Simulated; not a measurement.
# A CdS/MgSe heterostructure: alignment and tunnelling, part 4 of 5

Wanted: offsets, T(E) and decay with thickness for CdS/MgSe. The lead is CdS zinc blende(001) and the layer set into it MgSe zinc blende(001), on a common net of side 4.243 Å (+1.0 % and +0.0 % against typed lattice constants near PBE's). Layer spacings come from each crystal relaxed along the normal on that net, and the joins take bond lengths estimated from both crystals. The first steps treat the bulk crystals alone. r2SCAN has lattice constants of its own, so the true strain differs.

r2SCAN DFT, plane waves, PAW files (the session's first sound run).

So far. Step 9 (Transmission through the layer, stack CdS 12 / MgSe 10 …): At the listed wavevectors the lead's channels close after +0.06 eV and open again at +1.56 eV (grid energies). At +1.76 eV, 0.2 eV over the upper of these grid energies, the mean transmission is 0.0046, and at -0.14 eV it is 0.11. In the worse lead the potential repeats within 8.8 meV, which the program lets pass. Step 11 (Band offsets): The valence offset is -0.39 eV.

### 13. Relaxing the interfaces

This step: r2SCAN DFT, plane waves, PAW files.

The stack is relaxed at a fixed cell, since the spacings at the joins were only estimated. The total length stays as laid. The atoms in the middle of the lead are held.

input.yaml reads:

```yaml
crystal:
  lattice:
    - [4.243, 0.0, 0.0]
    - [0.0, 4.243, 0.0]
    - [2.1215, 2.1215, 31.7351479665]
  atoms:
    - { symbol: Cd, position: [0.0, 0.0, 0.0] }
    - { symbol: S, position: [0.4775913266, -0.0224086734, 0.0448173468] }
    - { symbol: Cd, position: [0.4551826532, 0.4551826532, 0.0896346937] }
    - { symbol: S, position: [-0.0672260202, 0.4327739798, 0.1344520405] }
    - { symbol: Cd, position: [-0.0896346937, -0.0896346937, 0.1792693873] }
    - { symbol: S, position: [0.3879566329, -0.1120433671, 0.2240867341] }
    - { symbol: Cd, position: [0.3655479595, 0.3655479595, 0.268904081] }
    - { symbol: S, position: [-0.1568607139, 0.3431392861, 0.3137214278] }
    - { symbol: Cd, position: [-0.1792693873, -0.1792693873, 0.3585387746] }
    - { symbol: S, position: [0.2983219393, -0.2016780607, 0.4033561215] }
    - { symbol: Cd, position: [0.2759132659, 0.2759132659, 0.4481734683] }
    - { symbol: S, position: [-0.2464954076, 0.2535045924, 0.4929908151] }
    - { symbol: Mg, position: [-0.2666401159, -0.2666401159, 0.5332802319] }
    - { symbol: Se, position: [0.2102313752, -0.2897686248, 0.5795372496] }
    - { symbol: Mg, position: [0.1871028663, 0.1871028663, 0.6257942673] }
    - { symbol: Se, position: [-0.3360256425, 0.1639743575, 0.672051285] }
    - { symbol: Mg, position: [-0.3591541514, -0.3591541514, 0.7183083028] }
    - { symbol: Se, position: [0.1177173398, -0.3822826602, 0.7645653205] }
    - { symbol: Mg, position: [0.0945888309, 0.0945888309, 0.8108223382] }
    - { symbol: Se, position: [-0.428539678, 0.071460322, 0.8570793559] }
    - { symbol: Mg, position: [-0.4516681868, -0.4516681868, 0.9033363736] }
    - { symbol: Se, position: [0.0252033043, -0.4747966957, 0.9495933913] }
kpoints:
  mp_grid: { grid: [6, 6, 1] }
scf:
  occupations: { method: fixed }
  max_iter: 120
hamiltonian:
  xc: r2scan
relax:
  f_tol: 0.03
  max_steps: 40
  constraints: [{ sites: [2, 3, 4, 5, 6, 7, 8, 9] }]
output:
  forces: true
```

Started as:

```bash
dft run input.yaml --threads 4 --pin off --max-ram 10240MiB --backend cpu --events-out ev --progress --plain --runs-dir out
```

Numbers of over 12 decimals in the logs are rounded to 6 here.

The program printed:

```text
[...]
Crystal: 22 atoms, lattice volume = 571.329 Å³
Basis set: ecut = 500 eV, 14499 PW (Γ), exchange–correlation on 128×128×960 points (64 copies of the dense FFT grid, shifted against one another)
Bands: 172, of which v1, the nominal top of the filled ones, is band 143 counted from 1 (142 counted from 0)
Symmetry: 1 space group operations
k-points: 20 of 36 (time reversal used)
[...]
SCF iter   1: F=—  HF=-92090.910433 eV  |F-HF|=—  |Δ(HF+E_count)|=         —  Δρ=5.76e-3  dr2=2.14e-1  dr2_τ=1.30e-1  ethr=1.77e-3  ⟨swp⟩=4.8  Hψ=9753  notcnv=0  defer=522
[...]
SCF iter   6: F=-92091.064596 eV  HF=-92091.064596 eV  |F-HF|=6.19e-7  |Δ(HF+E_count)|=   2.66e-5  Δρ=2.34e-5  dr2=3.62e-6  dr2_τ=1.65e-7  ethr=7.87e-9  ⟨swp⟩=4.0  Hψ=10623  notcnv=0
SCF 1 converged in 6 iterations: F = -92091.064596 eV  dr2 = 3.62e-6
[...]
relax step   1: F+E_penalty+E_count = -92091.06459628 eV  Δ(F+E_penalty+E_count) = +0.000e0 eV  max|allowed force component| = 1.015e-1 eV/Å  Δτ_max = 0.0000 Å  (6 SCF iters, dr2 threshold 2.25e-5 eV, accepted)
[...]
SCF iter   7: F=-92091.065835 eV  HF=-92091.065835 eV  |F-HF|=2.18e-9  |Δ(HF+E_count)|=   1.59e-7  Δρ=1.62e-6  dr2=2.19e-8  dr2_τ=1.41e-9  ethr=3.50e-11  ⟨swp⟩=4.0  Hψ=10954  notcnv=0
SCF 2 converged in 7 iterations: F = -92091.065835 eV  dr2 = 2.19e-8
relax step   2: F+E_penalty+E_count = -92091.06583509 eV  Δ(F+E_penalty+E_count) = -1.239e-3 eV  max|allowed force component| = 5.287e-2 eV/Å  Δτ_max = 0.0243 Å  (7 SCF iters, accepted)
SCF iter   1: F=—  HF=-92091.063505 eV  |F-HF|=—  |Δ(HF+E_count)|=         —  Δρ=3.22e-4  dr2=4.30e-4  dr2_τ=4.72e-3  ethr=1.33e-6  ⟨swp⟩=4.1  Hψ=7105  notcnv=0  defer=540
[...]
SCF iter   6: F=-92091.066207 eV  HF=-92091.066207 eV  |F-HF|=1.53e-9  |Δ(HF+E_count)|=   2.97e-8  Δρ=1.58e-6  dr2=2.37e-8  dr2_τ=5.23e-10  ethr=3.50e-11  ⟨swp⟩=4.0  Hψ=10786  notcnv=0
SCF 3 converged in 6 iterations: F = -92091.066207 eV  dr2 = 2.37e-8
relax step   3: F+E_penalty+E_count = -92091.06620684 eV  Δ(F+E_penalty+E_count) = -3.718e-4 eV  max|allowed force component| = 1.713e-3 eV/Å  Δτ_max = 0.0074 Å  (6 SCF iters, accepted)
[...]
SCF iter   2: F=-92091.066207 eV  HF=-92091.066207 eV  |F-HF|=3.43e-9  |Δ(HF+E_count)|=   3.67e-9  Δρ=9.62e-7  dr2=9.66e-9  dr2_τ=1.47e-10  ethr=8.29e-12  ⟨swp⟩=3.0  Hψ=8660  notcnv=0
SCF 4 converged in 2 iterations: F = -92091.066207 eV  dr2 = 9.66e-9
SCF converged after 2 iterations
Free energy (F): -92091.066207 eV
[...]
Internal energy: -92091.066207 eV  (E = F + TS)
E sigma→0 (E₀):  -92091.066207 eV
Fermi energy:    5.222452 eV
[...]
--- Forces (eV/Å), atoms counted from 1 ---
  atom   1  Cd     0.00000075    -0.00000138     0.00171628
  atom   2  S     -0.00000081    -0.00000020    -0.00040017
  atom   3  Cd     0.00000155    -0.00000054    -0.01017790
  atom   4  S      0.00000124     0.00000304     0.00592906
  atom   5  Cd     0.00000171    -0.00000172    -0.00777426
  atom   6  S     -0.00000466    -0.00000227     0.00795284
  atom   7  Cd     0.00000169    -0.00000169    -0.00831056
  atom   8  S     -0.00000255     0.00000218     0.00864976
  atom   9  Cd     0.00000166    -0.00000173    -0.00754190
  atom  10  S      0.00000006     0.00000198     0.00980920
  atom  11  Cd     0.00000061    -0.00000031    -0.00039659
  atom  12  S     -0.00000046     0.00000161    -0.00084500
  atom  13  Mg    -0.00000018    -0.00000058    -0.00014617
  atom  14  Se     0.00000022    -0.00000002     0.00081577
  atom  15  Mg     0.00000044    -0.00000027     0.00021344
  atom  16  Se     0.00000030    -0.00000016     0.00084266
  atom  17  Mg     0.00000043    -0.00000044    -0.00032883
  atom  18  Se     0.00000030    -0.00000036     0.00081372
  atom  19  Mg    -0.00000086     0.00000003    -0.00035679
  atom  20  Se     0.00000011    -0.00000045     0.00046527
  atom  21  Mg    -0.00000057     0.00000037     0.00002869
  atom  22  Se     0.00000003     0.00000094    -0.00099990
  max |Σ_I F_I| component: 4.14e-5 eV/Å
--- Relaxed structure (3 steps of the walk, 3 accepted, 0 SCFs on fresh bases) ---
  F+E_penalty+E_count = -92091.06620684 eV   max|allowed force component| = 1.713e-3 eV/Å
  atoms:
    - { symbol: Cd, position: [0.0001816, 0.000181006, -0.000363771] }
    - { symbol: S, position: [0.477633, -0.022367, 0.044733] }
    - { symbol: Cd, position: [0.45518265315, 0.45518265315, 0.089635] }
    - { symbol: S, position: [-0.067226, 0.43277397975, 0.134452] }
    - { symbol: Cd, position: [-0.089635, -0.089635, 0.179269] }
    - { symbol: S, position: [0.38795663295, -0.112043, 0.224087] }
    - { symbol: Cd, position: [0.365548, 0.365548, 0.268904] }
    - { symbol: S, position: [-0.156861, 0.3431392861, 0.313721] }
    - { symbol: Cd, position: [-0.179269, -0.179269, 0.358539] }
    - { symbol: S, position: [0.298322, -0.201678, 0.403356] }
    - { symbol: Cd, position: [0.275876, 0.275876, 0.448248] }
    - { symbol: S, position: [-0.246698, 0.253302, 0.493396] }
    - { symbol: Mg, position: [-0.266907, -0.266908, 0.533816] }
    - { symbol: Se, position: [0.210102, -0.289900, 0.579797] }
    - { symbol: Mg, position: [0.187015, 0.187014, 0.625971] }
    - { symbol: Se, position: [-0.336163, 0.163835, 0.672327] }
    - { symbol: Mg, position: [-0.359302, -0.359304, 0.718605] }
    - { symbol: Se, position: [0.117526, -0.382475, 0.764948] }
    - { symbol: Mg, position: [0.094387, 0.094385, 0.811226] }
    - { symbol: Se, position: [-0.428793, 0.071206, 0.857585] }
    - { symbol: Mg, position: [-0.451936, -0.451936, 0.903870] }
    - { symbol: Se, position: [0.025125, -0.474875, 0.949749] }
```

Elapsed: 3.7 min, on 4 threads of Arm Neoverse V2, shared host; peak memory 4 GiB; 15 min of CPU time.

The steps of the relaxation:

```tsv
step	energy less that of the first step (eV)	largest force component (eV/Å)
1	0.0000	0.1015
2	-0.0012	0.0529
3	-0.0016	0.0017
```

The atoms that moved most (Å):

```tsv
atom	dx	dy	dz	length
Mg13	0.000	0.000	0.017	0.017
Mg21	0.000	0.000	0.017	0.017
Se20	0.000	0.000	0.016	0.016
S12	0.000	0.000	0.013	0.013
Mg19	0.000	0.000	0.013	0.013
Se18	0.000	0.000	0.012	0.012
Cd1	0.000	0.000	-0.012	0.012
Mg17	0.000	0.000	0.009	0.009
```

This step gave:

| Property | Result |
| --- | --- |
| free energy | -92091.0662 eV |
| Fermi energy | 5.222 eV |

The largest force component on a free atom ends at 0.0017 eV/Å.

### 14. T(E) with relaxed joins, stack CdS 12 / MgSe 10, barrier thickness 14.81 Å

This step: r2SCAN DFT, plane waves, PAW files; ballistic transmission by layer matching, the first crystal as both leads.

T(E) again on the relaxed positions.

input.yaml reads:

```yaml
crystal:
  lattice:
    - [4.243, 0.0, 0.0]
    - [0.0, 4.243, 0.0]
    - [2.1215, 2.1215, 31.7351479665]
  atoms:
    - { symbol: Cd, position: [0.0001815995, 0.0001810062, -0.0003637709] }
    - { symbol: S, position: [0.4776329469, -0.0223666857, 0.0447334484] }
    - { symbol: Cd, position: [0.4551826532, 0.4551826532, 0.0896346937] }
    - { symbol: S, position: [-0.0672260202, 0.4327739798, 0.1344520405] }
    - { symbol: Cd, position: [-0.0896346937, -0.0896346937, 0.1792693873] }
    - { symbol: S, position: [0.387956633, -0.1120433671, 0.2240867341] }
    - { symbol: Cd, position: [0.3655479595, 0.3655479595, 0.268904081] }
    - { symbol: S, position: [-0.1568607139, 0.3431392861, 0.3137214278] }
    - { symbol: Cd, position: [-0.1792693873, -0.1792693873, 0.3585387746] }
    - { symbol: S, position: [0.2983219392, -0.2016780608, 0.4033561215] }
    - { symbol: Cd, position: [0.2758760228, 0.2758757085, 0.4482484277] }
    - { symbol: S, position: [-0.2466975984, 0.2533019347, 0.4933955868] }
    - { symbol: Mg, position: [-0.2669074596, -0.266908269, 0.5338158307] }
    - { symbol: Se, position: [0.2101017361, -0.2898996224, 0.5797974626] }
    - { symbol: Mg, position: [0.1870149171, 0.187013658, 0.6259708524] }
    - { symbol: Se, position: [-0.3361633734, 0.1638349218, 0.6723274624] }
    - { symbol: Mg, position: [-0.359302214, -0.3593036325, 0.7186045619] }
    - { symbol: Se, position: [0.1175262601, -0.382475342, 0.7649476668] }
    - { symbol: Mg, position: [0.0943867987, 0.0943854068, 0.811226213] }
    - { symbol: Se, position: [-0.4287925932, 0.0712061956, 0.857584962] }
    - { symbol: Mg, position: [-0.4519355242, -0.4519362897, 0.9038700471] }
    - { symbol: Se, position: [0.0251249465, -0.4748754633, 0.9497490916] }
kpoints:
  mp_grid: { grid: [6, 6, 1] }
scf:
  occupations: { method: fixed }
  max_iter: 120
hamiltonian:
  xc: r2scan
output:
  eigenvalues: true
  dos: null
  transmission:
    leads: [[5, 7]]
    kpoints: [[0.0, 0.0]]
    e_range: [-1.5, 3.4]
    de: 0.06
  write_potential: true
  write_density: true
  volumetric_format: npy
checkpoint:
  write: relaxed.run
  compress: false
  write_wavefunctions: false
```

The program printed:

```text
Warning: the atoms were moved onto the symmetric positions of the space group found under crystal.symmetry.tolerance 1.0e-5 (fractional; no operation is sought that the atoms, as they stand in a round, miss by more than twice it, and no atom is moved by as much as it), and the run uses the moved positions. Before a round's move an operation carried an atom to 7.99e-6 Å from where it should land, the largest such dist [...]
[...]
Crystal: 22 atoms, lattice volume = 571.329 Å³
Basis set: ecut = 500 eV, 14499 PW (Γ), exchange–correlation on 128×128×960 points (64 copies of the dense FFT grid, shifted against one another)
Bands: 172, of which v1, the nominal top of the filled ones, is band 143 counted from 1 (142 counted from 0)
Symmetry: 1 space group operations
k-points: 20 of 36 (time reversal used)
[...]
SCF iter   1: F=—  HF=-92090.912117 eV  |F-HF|=—  |Δ(HF+E_count)|=         —  Δρ=5.75e-3  dr2=2.12e-1  dr2_τ=1.29e-1  ethr=1.77e-3  ⟨swp⟩=5.0  Hψ=10168  notcnv=0  defer=527
[...]
SCF iter   8: F=-92091.066207 eV  HF=-92091.066207 eV  |F-HF|=1.09e-8  |Δ(HF+E_count)|=   1.09e-7  Δρ=2.26e-6  dr2=4.03e-8  dr2_τ=1.53e-9  ethr=3.50e-11  ⟨swp⟩=12.6  Hψ=17460  notcnv=0
SCF 1 converged in 8 iterations: F = -92091.066207 eV  dr2 = 4.03e-8
[...]
transmission: 12 of 43 steps passed
transmission: 20 of 43 steps passed
[...]
transmission: 43 of 43 steps passed
SCF converged after 8 iterations
Free energy (F): -92091.066207 eV
[...]
Internal energy: -92091.066207 eV  (E = F + TS)
E sigma→0 (E₀):  -92091.066207 eV
Fermi energy:    5.222445 eV
[...]
--- Band table (eV; the first three rows and the last of 20) ---
  k-point 0: bands = [... 139 lower, 5.0073, 5.1406, 5.2223, 5.2224, 7.0789, 7.7974, 8.3070, 8.8912, ... 25 higher]
  k-point 1: bands = [... 139 lower, 4.9081, 5.0253, 5.0689, 5.0885, 7.8170, 8.1972, 8.7089, 9.2249, ... 25 higher]
  k-point 2: bands = [... 139 lower, 4.7366, 4.7509, 4.7584, 4.8350, 8.6878, 8.7562, 8.8529, 9.1200, ... 25 higher]
  k-point 19: bands = [... 139 lower, 3.7586, 3.7735, 3.7741, 3.7877, 8.9461, 9.0274, 9.2361, 9.4457, ... 25 higher]
--- Transmission ---
  basis      : 185 plane waves across, 43 finite elements along
  points     : 1, as listed
[...]
crystal 0  : S1Cd1, at the sites [5, 7], period 2.8446 Å, over 14.22 Å; its Hamiltonian steps by up to 11.7 meV
[...]
channels       : 0.000000e0 a spin
[...]
slowest decay  : 0.1192 /Å at (0.0000, 0.0000)
  junction   : crystal 0 to crystal 0, 8.59 to 37.48 Å
    transmission   : 0.000000e0 a spin
[...]
```

The job ended after 2 min (4 threads; peak memory 4.2 GiB; 7.8 min of CPU time).

This step gave:

| Item | Value |
| --- | --- |
| gap on the k-mesh | 1.856 eV |
| potential step in the lower lead | 11.7 meV |

One spin. Table of transmission, mean over the listed wavevectors by energy, zero at the highest filled level on the SCF mesh:

energy (eV), transmission, mean over the listed wavevectors and a bar:
```
    -1.50       0.91 #########
    -1.38       2.31 #######################
    -1.32       1.58 ################
    -1.14       2.61 ##########################
    -1.02       1.88 ###################
    -0.84       2.49 #########################
    -0.78       2.99 ##############################
    -0.66       2.01 ####################
    -0.48       2.11 #####################
    -0.30       0.30 ###
    -0.18       0.13 #
     0.00       0.06 #
     0.18       0.00 
     0.36       0.00 
     0.54       0.00 
     0.66       0.00 
     0.84       0.00 
     1.02       0.00 
     1.20       0.00 
     1.32       0.00 
     1.50       0.00 
     1.68       0.00 
     1.86       0.01 
     2.04       0.01 
     2.16       0.02 
     2.34       0.02 
     2.52       0.04 
     2.70       0.06 #
     2.88       0.11 #
     3.00       0.17 ##
     3.18       0.33 ###
     3.36       0.64 ######
```

At the listed wavevectors the lead's channels close after +0.12 eV and open again at +1.56 eV (grid energies). At +1.76 eV, 0.2 eV over the upper of these grid energies, the mean transmission is 0.0044, and at -0.08 eV it is 0.085. In the worse lead the potential repeats within 12 meV, which the program lets pass.

[end of part 4 of 5]

[Logs are printed without paths, hosts, clocks, repeated set-up lines and the standing remarks that a program may print on its own settings, such as how far it seeks lower states.]

[Hosts, paths, dates, database ids (printed as entryN), source tags and the programs' standing remarks are cut or masked in the printed files.]
